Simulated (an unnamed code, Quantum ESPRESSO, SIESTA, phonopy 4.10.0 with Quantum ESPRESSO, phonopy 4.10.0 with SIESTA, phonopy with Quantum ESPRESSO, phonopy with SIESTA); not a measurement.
# InH (Pm-3m): converging finite-displacement phonons

Which setting is enough for the force constants of InH (Pm-3m)?

Program: Quantum ESPRESSO 7.5. Level of theory: DFT LDA, plane waves, GBRV ultrasoft pseudopotentials (first level). Results are calculated unless marked as measured.

The structure was built from a prototype and need not be the compound's stable phase.

## (1) Set-up

Symmetry: Pm-3m, No. 221, cubic system. The conventional cell has a = 3.242 Å, b = 3.242 Å, c = 3.242 Å, α = 90.00°, β = 90.00°, γ = 90.00°. In has 8 H at 2.81 Å nearest. Nearest to H lie 8 In at 2.81 Å. Farther neighbours are not listed.

Coordinates:

```cif
data_structure
_symmetry_space_group_name_H-M 'Pm-3m'
_symmetry_Int_Tables_number 221
_cell_length_a 3.2424
_cell_length_b 3.2424
_cell_length_c 3.2424
_cell_angle_alpha 90.000
_cell_angle_beta 90.000
_cell_angle_gamma 90.000
_cell_volume 34.09
loop_
_atom_site_label
_atom_site_type_symbol
_atom_site_symmetry_multiplicity
_atom_site_Wyckoff_symbol
_atom_site_fract_x
_atom_site_fract_y
_atom_site_fract_z
_atom_site_occupancy
In1 In 1 a 0.00000 0.00000 0.00000 1
H1 H 1 b 0.50000 0.50000 0.50000 1
```

## (2) A first look

A cheap run with smearing and empty bands tells whether the crystal has a gap, which sets the smearing width and the k meshes later on.

This step: DFT LDA, scalar-relativistic, plane waves, PAW; PAW set soft_1 (unnamed code).

Contents of input.yaml:

```yaml
crystal:
  lattice:
    - [3.2424, 0.0, 0.0]
    - [0.0, 3.2424, 0.0]
    - [0.0, 0.0, 3.2424]
  atoms:
    - { symbol: In, position: [0.0, 0.0, 0.0] }
    - { symbol: H, position: [0.5, 0.5, 0.5] }
kpoints:
  mp_grid: { grid: [6, 6, 6] }
hamiltonian:
  xc: lda
  pseudopotentials: { kind: paw, paw: { folder: soft_1 }, xc_functional: pbe }
scf:
  occupations: { method: gaussian, width: 0.1 }
output:
  forces: true
  stress: true
  eigenvalues: true
```

On the command line:

```
$ dft run input.yaml --threads 2 --pin off --max-ram 5120MiB --backend cpu --events-out ev --progress --plain --runs-dir out
```

Numbers of over 12 decimals in the logs are rounded to 6 here.

The log of the run:

```text
Engine: dft, aarch64-unknown-linux-gnu
Pseudopotentials: kind: paw
Pseudopotential: In, paw, valence charge 13, recommended cutoff 420 eV (normal), soft_1/In.paw
Pseudopotential: H, paw, valence charge 1, recommended cutoff 420 eV (normal), soft_1/H.paw
Functional definition: SPW92
  exchange = slater_x
  correlation = pw_c
Crystal: 2 atoms, lattice volume = 34.088 Å³
Basis set: ecut = 420 eV, 691 PW (Γ)
Bands: 11, of which v1, the nominal top of the filled ones, is band 7 counted from 1 (6 counted from 0)
Symmetry: 48 space group operations
Space group: Pm-3m (ITA 221), of the structure as read, at distance tolerance 3.2e-5 Å
k-points: 20 of 216
Non-local potential: In, projectors of the file, l = 0: 2, l = 1: 2, l = 2: 2, l = 3: 1
Non-local potential: H, projectors of the file, l = 0: 2, l = 1: 1
PAW form: soft (Blöchl's): semilocal exchange-correlation on the pseudo side does not see the compensation charge
[...]
E_ewald      = -1117.346821
  E_core_change = 0.284535  (= ΣΔE_core)
  E_smearing   = -0.005611  (= −TS)
  E_closure    = 0.000000  (closes the sum)
  Σ components = -5471.716758   (vs F -5471.716758, Δ=0.00e0)
--- Forces (eV/Å), atoms counted from 1 ---
  atom   1  In    -0.00000000    -0.00000000    -0.00000000
  atom   2  H      0.00000000    -0.00000000     0.00000000
  max |Σ_I F_I| component: 2.63e-31 eV/Å
--- Stress (GPa, compression-positive) ---
       -6.366443      -0.000000       0.000000
       -0.000000      -6.366443       0.000000
        0.000000       0.000000      -6.366443
  P = ⅓ Tr σ = -6.3664 GPa (-63.664 kbar)
--- Band table (eV; the first three rows and the last of 20) ---
  k-point 0: bands = [... 3 lower, -7.0742, -7.0742, -1.9509, 9.2289, 12.9041, 12.9041, 12.9041, 16.3472]
  k-point 1: bands = [... 3 lower, -7.1058, -7.0714, -1.5353, 7.7617, 11.9070, 13.3573, 13.3573, 16.6356]
  k-point 2: bands = [... 3 lower, -7.1682, -7.0660, -0.2729, 4.6942, 11.8011, 14.5768, 14.5768, 17.5148]
  k-point 19: bands = [... 3 lower, -6.9387, -6.9387, 6.1352, 7.9860, 8.7560, 8.7560, 8.7560, 12.9029]
[key lines of the parts left out:]
SCF converged after 7 iterations
Free energy (F): -5471.716758 eV
Fermi energy:    7.325928 eV
```

Wall time 0.48 s (2 threads of Arm Neoverse V1, shared host); peak memory 0.25 GiB; 0.77 s of CPU time.

Numbers from this step:

- pressure: -6.366 GPa
- volume per atom: 17.04 Å³
- gap on the k-mesh: 0 eV

No gap opens on this mesh, so smearing is kept; the start stands at -6.4 GPa.

## (3) The level's own cell, Quantum ESPRESSO LDA

A level has its own equilibrium cell, which is sought here; levels that aren't relaxed below take the first one's cell. Plane waves with GBRV ultrasoft potentials: the basis doesn't move with the atoms and converges with the cutoff.

This step: DFT LDA, plane waves, GBRV ultrasoft pseudopotentials (Quantum ESPRESSO 7.5).

Contents of relax.py:

```python
import os
import numpy as np
from ase.io import read, write
from ase.calculators.espresso import Espresso, EspressoProfile
from ase.constraints import FixSymmetry
from ase.optimize import BFGS
from ase.filters import FrechetCellFilter

def calculator(label):
    return Espresso(profile=EspressoProfile(command='mpirun -n 2 pw.x -nk 2', pseudo_dir=os.path.abspath('pseudo')), directory=label,
                    pseudopotentials={'In': 'In.upf', 'H': 'H.upf'}, kpts=(14, 14, 14),
                    input_data=dict(ecutwfc=54.0, ecutrho=324.0, occupations='smearing', smearing='fd', degauss=0.00735, conv_thr=1e-10,
                                    mixing_beta=0.7, electron_maxstep=200, tprnfor=True, tstress=True))

atoms = read('POSCAR')
atoms.set_constraint(FixSymmetry(atoms, symprec=1e-3))
atoms.calc = calculator('relax')
opt = BFGS(FrechetCellFilter(atoms), trajectory='relax.traj')
if not opt.run(fmax=0.002, steps=80):
    raise RuntimeError('relaxation not converged')
print('cell', atoms.cell.cellpar().round(4), 'volume per atom', round(atoms.get_volume() / len(atoms), 4))
```

Contents of POSCAR:

```
In H 
 1.0000000000000000
     3.2423999999999999    0.0000000000000000    0.0000000000000000
     0.0000000000000000    3.2423999999999999    0.0000000000000000
     0.0000000000000000    0.0000000000000000    3.2423999999999999
 In  H  
   1   1
Direct
  0.0000000000000000  0.0000000000000000  0.0000000000000000
  0.5000000000000000  0.5000000000000000  0.5000000000000000
```

On the command line:

```
$ python relax.py
```

The log of the run:

```text
[clock times left out]
Step          Energy          fmax
BFGS:    0    -1825.620083        0.601908
BFGS:    1    -1825.635134        0.570296
BFGS:    2    -1825.717737        0.316955
BFGS:    3    -1825.736894        0.078790
BFGS:    4    -1825.738197        0.008021
BFGS:    5    -1825.738100        0.000170
cell [ 3.0527  3.0527  3.0527 90.     90.     90.    ] volume per atom 14.2237
```

Step by step:

```
step  energy less that of the first step (eV)  volume (Å³)
   1                                   0.0000        34.09
   2                                  -0.0151        33.65
   3                                  -0.0977        26.67
   4                                  -0.1168        28.98
   5                                  -0.1181        28.50
   6                                  -0.1180        28.45
```

```
conventional cell, symmetrised  before  after   change
                         a (Å)   3.242  3.053   -5.9 %
                         b (Å)   3.242  3.053   -5.9 %
                         c (Å)   3.242  3.053   -5.9 %
              volume (Å³/atom)   17.04  14.22  -16.5 %
```

The relaxed structure:

```
In H
1.0
     3.05268    0.00000    0.00000
     0.00000    3.05268    0.00000
     0.00000    0.00000    3.05268
In H
1 1
Direct
  0.00000 0.00000 0.00000
  0.50000 0.50000 0.50000
```

Numbers from this step:

| Property | Result |
| --- | --- |
| volume per atom | 14.22 Å³ |

The cutoff is raised for this step, since the stress converges more slowly than the forces and a low one would shrink the cell.

## (4) Forces on displaced atoms, Quantum ESPRESSO LDA (own cell)

At the zone centre all cells move alike, so single atoms of the unit cell are moved, by 0.02 Å along the few directions that symmetry leaves unlike. A plane-wave run of another program serves as the yardstick of the series.

Contents of forces.py:

```python
import os
import numpy as np
from ase.io import read, write
from ase.calculators.espresso import Espresso, EspressoProfile
from glob import glob

def calculator(label):
    return Espresso(profile=EspressoProfile(command='mpirun -n 2 pw.x -nk 2', pseudo_dir=os.path.abspath('pseudo')), directory=label,
                    pseudopotentials={'In': 'In.upf', 'H': 'H.upf'}, kpts=(14, 14, 14),
                    input_data=dict(ecutwfc=40.0, ecutrho=240.0, occupations='smearing', smearing='fd', degauss=0.00735, conv_thr=1e-10,
                                    mixing_beta=0.7, electron_maxstep=200, tprnfor=True, tstress=False))

forces = []
for name in sorted(glob('POSCAR-*')):
    atoms = read(name, format='vasp')
    atoms.calc = calculator(name.replace('POSCAR', 'disp'))
    forces.append(atoms.get_forces())
    print(name, 'energy', round(atoms.get_potential_energy(), 6), 'eV  largest force', round(float(abs(forces[-1]).max()), 5), 'eV/A', flush=True)
np.save('forces.npy', np.array(forces))
```

Contents of POSCAR:

```
In H 
 1.0000000000000000
     3.0526773000000000    0.0000000000000000    0.0000000000000000
     0.0000000000000000    3.0526773000000000    0.0000000000000000
     0.0000000000000000    0.0000000000000000    3.0526773000000000
 In  H  
   1   1
Direct
  0.0000000000000000  0.0000000000000000  0.0000000000000000
  0.5000000000000000  0.5000000000000000  0.5000000000000000
```

Contents of displace.py:

```python
import phonopy
from phonopy.interface.calculator import read_crystal_structure, write_supercells_with_displacements

cell, info = read_crystal_structure('POSCAR', interface_mode='vasp')
ph = phonopy.Phonopy(cell, supercell_matrix=[1, 1, 1], primitive_matrix='P')
ph.generate_displacements(distance=0.02)
write_supercells_with_displacements('vasp', ph.supercell, ph.supercells_with_displacements)
ph.save('phonopy_disp.yaml')
print(len(ph.supercells_with_displacements), 'displaced supercells of', len(ph.supercell), 'atoms')
```

On the command line:

```
$ python displace.py
$ python forces.py
```

The log of the run:

```text
POSCAR-001 energy -1825.687511 eV  largest force 0.01577 eV/A
POSCAR-002 energy -1825.687544 eV  largest force 0.01578 eV/A
```

The largest force component is 0.016 eV/Å. The forces are taken at 40 Ry, well under the cutoff of the relaxation, so they carry a larger basis error.

## (5) From forces to phonons, Quantum ESPRESSO LDA (own cell)

Forces over shifts give the constants, symmetry fills in the rest, and the drift of the forces is removed so that the acoustic modes vanish at Γ.

Contents of phonons.py:

```python
import numpy as np
import phonopy

ph = phonopy.load('phonopy_disp.yaml', produce_fc=False, is_nac=False)
f = np.load('forces.npy')
ph.forces = f - f.mean(axis=1, keepdims=True)
ph.produce_force_constants()
ph.symmetrize_force_constants()
ph.run_qpoints([[0, 0, 0]])
print('THz', np.round(ph.qpoints.frequencies[0], 3))
ph.set_irreps([0, 0, 0], degeneracy_tolerance=0.05)
ph.show_irreps()
```

On the command line:

```
$ python phonons.py
```

The log of the run:

```text
THz [-13.891 -13.891 -13.891  -0.      0.      0.   ]

-------------------------------
  Irreducible representations
-------------------------------
q-point: [0. 0. 0.]
Point group: m-3m
Point group at q-point: m-3m

Original rotation matrices:

     1         2         3         4         5         6
 --------  --------  --------  --------  --------  --------
  1  0  0  -1  0  0   0 -1  0   0  1  0  -1  0  0   1  0  0
  0  1  0   0 -1  0   1  0  0  -1  0  0   0 -1  0   0  1  0
  0  0  1   0  0 -1   0  0  1   0  0 -1   0  0  1   0  0 -1

     7         8         9        10        11        12
 --------  --------  --------  --------  --------  --------
  0  1  0   0 -1  0   1  0  0  -1  0  0   0 -1  0   0  1  0
 -1  0  0   1  0  0   0 -1  0   0  1  0  -1  0  0   1  0  0
  0  0  1   0  0 -1   0  0 -1   0  0  1   0  0 -1   0  0  1

    13        14        15        16        17        18
 --------  --------  --------  --------  --------  --------
 -1  0  0   1  0  0   0  1  0   0 -1  0   0  0  1   0  0 -1
  0  1  0   0 -1  0   1  0  0  -1  0  0   1  0  0  -1  0  0
  0  0 -1   0  0  1   0  0 -1   0  0  1   0  1  0   0 -1  0

    19        20        21        22        23        24
 --------  --------  --------  --------  --------  --------
  0  0  1   0  0 -1   0  0  1   0  0 -1   0  0  1   0  0 -1
  0 -1  0   0  1  0  -1  0  0   1  0  0   0  1  0   0 -1  0
  1  0  0  -1  0  0   0 -1  0   0  1  0  -1  0  0   1  0  0

    25        26        27        28        29        30
 --------  --------  --------  --------  --------  --------
  0  0 -1   0  0  1   0  0 -1   0  0  1   0  0 -1   0  0  1
  1  0  0  -1  0  0   0 -1  0   0  1  0  -1  0  0   1  0  0
  0 -1  0   0  1  0  -1  0  0   1  0  0   0  1  0   0 -1  0

    31        32        33        34        35        36
 --------  --------  --------  --------  --------  --------
  0  0 -1   0  0  1   0  1  0   0 -1  0   1  0  0  -1  0  0
[...]
37        38        39        40        41        42
 --------  --------  --------  --------  --------  --------
[...]
43        44        45        46        47        48
 --------  --------  --------  --------  --------  --------
[...]
Transformation matrix:

 1.000  0.000  0.000
 0.000  1.000  0.000
 0.000  0.000  1.000

Rotation matrices after transformation matrix:

     E         i        C4        S4       C4^2       sgh
 --------  --------  --------  --------  --------  --------
[...]
C4        S4       C4^2       sgh       C2        sgd
 --------  --------  --------  --------  --------  --------
[...]
C4^2       sgh       C2        sgd       C3        S6
 --------  --------  --------  --------  --------  --------
[...]
C2        sgd       C3        S6        C4        S4
 --------  --------  --------  --------  --------  --------
[...]
C3        S6        C2        sgd       C3        S6
 --------  --------  --------  --------  --------  --------
[...]
C4        S4        C3        S6        C4        S4
 --------  --------  --------  --------  --------  --------
[...]
0  1  0   0 -1  0   0  0  1   0  0 -1   0  0  1   0  0 -1
  1  0  0  -1  0  0   1  0  0  -1  0  0   0 -1  0   0  1  0

    C3        S6        C2        sgd       C3        S6
 --------  --------  --------  --------  --------  --------
  0 -1  0   0  1  0  -1  0  0   1  0  0   0 -1  0   0  1  0
  0  0  1   0  0 -1   0  0  1   0  0 -1   0  0 -1   0  0  1
 -1  0  0   1  0  0   0  1  0   0 -1  0   1  0  0  -1  0  0

    C2        sgd       C3        S6        C4        S4
 --------  --------  --------  --------  --------  --------
 -1  0  0   1  0  0   0  1  0   0 -1  0   1  0  0  -1  0  0
  0  0 -1   0  0  1   0  0 -1   0  0  1   0  0 -1   0  0  1
  0 -1  0   0  1  0  -1  0  0   1  0  0   0  1  0   0 -1  0

Character table:

  1 ( -13.891): T1u
    ( 3,   0.0) ( 3, 180.0) ( 1,   0.0) ( 1, 180.0) ( 1, 180.0) ( 1,   0.0)
    ( 1,   0.0) ( 1, 180.0) ( 1, 180.0) ( 1,   0.0) ( 1, 180.0) ( 1,   0.0)
    ( 1, 180.0) ( 1,   0.0) ( 1, 180.0) ( 1,   0.0) ( 0,   0.0) ( 0,   0.0)
    ( 1, 180.0) ( 1,   0.0) ( 0,   0.0) ( 0,   0.0) ( 1,   0.0) ( 1, 180.0)
    ( 0,   0.0) ( 0,   0.0) ( 1, 180.0) ( 1,   0.0) ( 0,   0.0) ( 0,   0.0)
    ( 1,   0.0) ( 1, 180.0) ( 0,   0.0) ( 0,   0.0) ( 1,   0.0) ( 1, 180.0)
    ( 0,   0.0) ( 0,   0.0) ( 1, 180.0) ( 1,   0.0) ( 0,   0.0) ( 0,   0.0)
    ( 1, 180.0) ( 1,   0.0) ( 0,   0.0) ( 0,   0.0) ( 1,   0.0) ( 1, 180.0)

  4 (  -0.000): T1u
    ( 3,   0.0) ( 3, 180.0) ( 1,   0.0) ( 1, 180.0) ( 1, 180.0) ( 1,   0.0)
    ( 1,   0.0) ( 1, 180.0) ( 1, 180.0) ( 1,   0.0) ( 1, 180.0) ( 1,   0.0)
    ( 1, 180.0) ( 1,   0.0) ( 1, 180.0) ( 1,   0.0) ( 0,   0.0) ( 0,   0.0)
    ( 1, 180.0) ( 1,   0.0) ( 0,   0.0) ( 0,   0.0) ( 1,   0.0) ( 1, 180.0)
    ( 0,   0.0) ( 0,   0.0) ( 1, 180.0) ( 1,   0.0) ( 0,   0.0) ( 0,   0.0)
    ( 1,   0.0) ( 1, 180.0) ( 0,   0.0) ( 0,   0.0) ( 1,   0.0) ( 1, 180.0)
    ( 0,   0.0) ( 0,   0.0) ( 1, 180.0) ( 1,   0.0) ( 0,   0.0) ( 0,   0.0)
    ( 1, 180.0) ( 1,   0.0) ( 0,   0.0) ( 0,   0.0) ( 1,   0.0) ( 1, 180.0)
```

Numbers from this step:

* highest optical zone-centre mode (no LO-TO term): -463.4 cm⁻¹
* lowest optical zone-centre mode: -463.4 cm⁻¹

No LO-TO term; unit eigenvectors of the mass-weighted matrix. The modes at Γ (shares of kinetic energy by element, %) (negative means imaginary):

```
mode  frequency (cm⁻¹)  symmetry  In %  H %
   1            -463.4       T1u     1   99
   2            -463.4       T1u     1   99
   3            -463.4       T1u     1   99
   4               0.0       T1u    99    1
   5               0.0       T1u    99    1
   6               0.0       T1u    99    1
```

Displacements in mode 2 (-463.4 cm⁻¹), the largest set to 1:
```
In1  0.00  0.00 -0.01
H2   0.00  0.00  1.00
```

The lowest optical mode at Γ is imaginary, 463i cm⁻¹.

## (6) Forces on displaced atoms, basis TZP

Each added shell lets the density follow the moving atom better, at a higher cost. Strictly confined atomic orbitals (TZP) keep the basis small; forces then carry an error of the basis and a ripple from the real-space grid.

This step: DFT LDA, numerical atomic orbitals (TZP), PseudoDojo norm-conserving pseudopotentials converted to PSML (SIESTA 5.4.2).

Contents of forces.py:

```python
import os
import numpy as np
from ase.io import read, write
from ase.units import Rydberg
from ase.calculators.siesta import Siesta
from ase.calculators.siesta.parameters import Species
from glob import glob

def calculator(label):
    return Siesta(label='siesta', directory=label, command='mpirun -n 2 siesta < PREFIX.fdf > PREFIX.out', xc='PW92', basis_set='TZP',
                  energy_shift=0.02 * Rydberg, mesh_cutoff=800 * Rydberg, spin='non-polarized', pseudo_path=os.path.abspath('pseudo'), symlink_pseudos=True,
                  species=[Species(symbol=e, basis_set='TZP', pseudopotential=e + '.psml') for e in ['In', 'H']],
                  fdf_arguments={'kgrid.MonkhorstPack': ['14 0 0 0.0', '0 14 0 0.0', '0 0 14 0.0'], 'SCF.DM.Tolerance': 1e-6, 'MaxSCFIterations': 200, 'SCF.MustConverge': True,
                                 'ElectronicTemperature': '0.1 eV', 'SCF.Mixer.Weight': 0.2, 'SCF.Mixer.History': 8, 'Diag.ParallelOverK': True,
                                 'Grid.CellSampling': ['0.5 0.5 0.0', '0.5 0.0 0.5', '0.0 0.5 0.5']})

forces = []
for name in sorted(glob('POSCAR-*')):
    atoms = read(name, format='vasp')
    atoms.calc = calculator(name.replace('POSCAR', 'disp'))
    forces.append(atoms.get_forces())
    print(name, 'energy', round(atoms.get_potential_energy(), 6), 'eV  largest force', round(float(abs(forces[-1]).max()), 5), 'eV/A', flush=True)
np.save('forces.npy', np.array(forces))
```

POSCAR is that of step 4.

displace.py is that of step 4.

On the command line:

```
$ python displace.py
$ python forces.py
```

The log of the run:

```text
POSCAR-001 energy -1815.848759 eV  largest force 0.01971 eV/A
POSCAR-002 energy -1815.848755 eV  largest force 0.0197 eV/A
```

The largest force component is 0.020 eV/Å.

## (7) Force constants by phonopy, basis TZP

phonons.py is that of step 5.

On the command line:

```
$ python phonons.py
```

The log of the run:

```text
THz [-15.454 -15.454 -15.454  -0.      0.      0.   ]

-------------------------------
  Irreducible representations
-------------------------------
q-point: [0. 0. 0.]
Point group: m-3m
Point group at q-point: m-3m

Original rotation matrices:

     1         2         3         4         5         6
 --------  --------  --------  --------  --------  --------
  1  0  0  -1  0  0   0 -1  0   0  1  0  -1  0  0   1  0  0
  0  1  0   0 -1  0   1  0  0  -1  0  0   0 -1  0   0  1  0
  0  0  1   0  0 -1   0  0  1   0  0 -1   0  0  1   0  0 -1

     7         8         9        10        11        12
 --------  --------  --------  --------  --------  --------
[...]
13        14        15        16        17        18
 --------  --------  --------  --------  --------  --------
[...]
37        38        39        40        41        42
[...]
43        44        45        46        47        48
[...]
Transformation matrix:

 1.000  0.000  0.000
 0.000  1.000  0.000
 0.000  0.000  1.000

[...]
C4        S4       C4^2       sgh       C2        sgd
[...]
C4^2       sgh       C2        sgd       C3        S6
[...]
C2        sgd       C3        S6        C4        S4
[...]
C3        S6        C2        sgd       C3        S6
[...]
C4        S4        C3        S6        C4        S4
[...]
C3        S6        C2        sgd       C3        S6
 --------  --------  --------  --------  --------  --------
[...]
C2        sgd       C3        S6        C4        S4
 --------  --------  --------  --------  --------  --------
[...]
0  0 -1   0  0  1   0  0 -1   0  0  1   0  0 -1   0  0  1
  0 -1  0   0  1  0  -1  0  0   1  0  0   0  1  0   0 -1  0

Character table:

  1 ( -15.454): T1u
    ( 3,   0.0) ( 3, 180.0) ( 1,   0.0) ( 1, 180.0) ( 1, 180.0) ( 1,   0.0)
    ( 1,   0.0) ( 1, 180.0) ( 1, 180.0) ( 1,   0.0) ( 1, 180.0) ( 1,   0.0)
    ( 1, 180.0) ( 1,   0.0) ( 1, 180.0) ( 1,   0.0) ( 0,   0.0) ( 0,   0.0)
[...]
4 (  -0.000): T1u
[...]
( 0,   0.0) ( 0,   0.0) ( 1, 180.0) ( 1,   0.0) ( 0,   0.0) ( 0,   0.0)
    ( 1, 180.0) ( 1,   0.0) ( 0,   0.0) ( 0,   0.0) ( 1,   0.0) ( 1, 180.0)
```

The highest optical mode goes from 463i cm⁻¹ in the first run to 516i cm⁻¹ in the same cell.

(Continued in part 2 of 3.)

[Host names and launcher messages were left out of these logs when they were recorded.]

[Logs are printed without paths, hosts, clocks, repeated set-up lines and the standing remarks that a program may print on its own settings, such as how far it seeks lower states.]

[Hosts, paths, dates, database ids (printed as entryN), source tags and the programs' standing remarks are cut or masked in the printed files.]
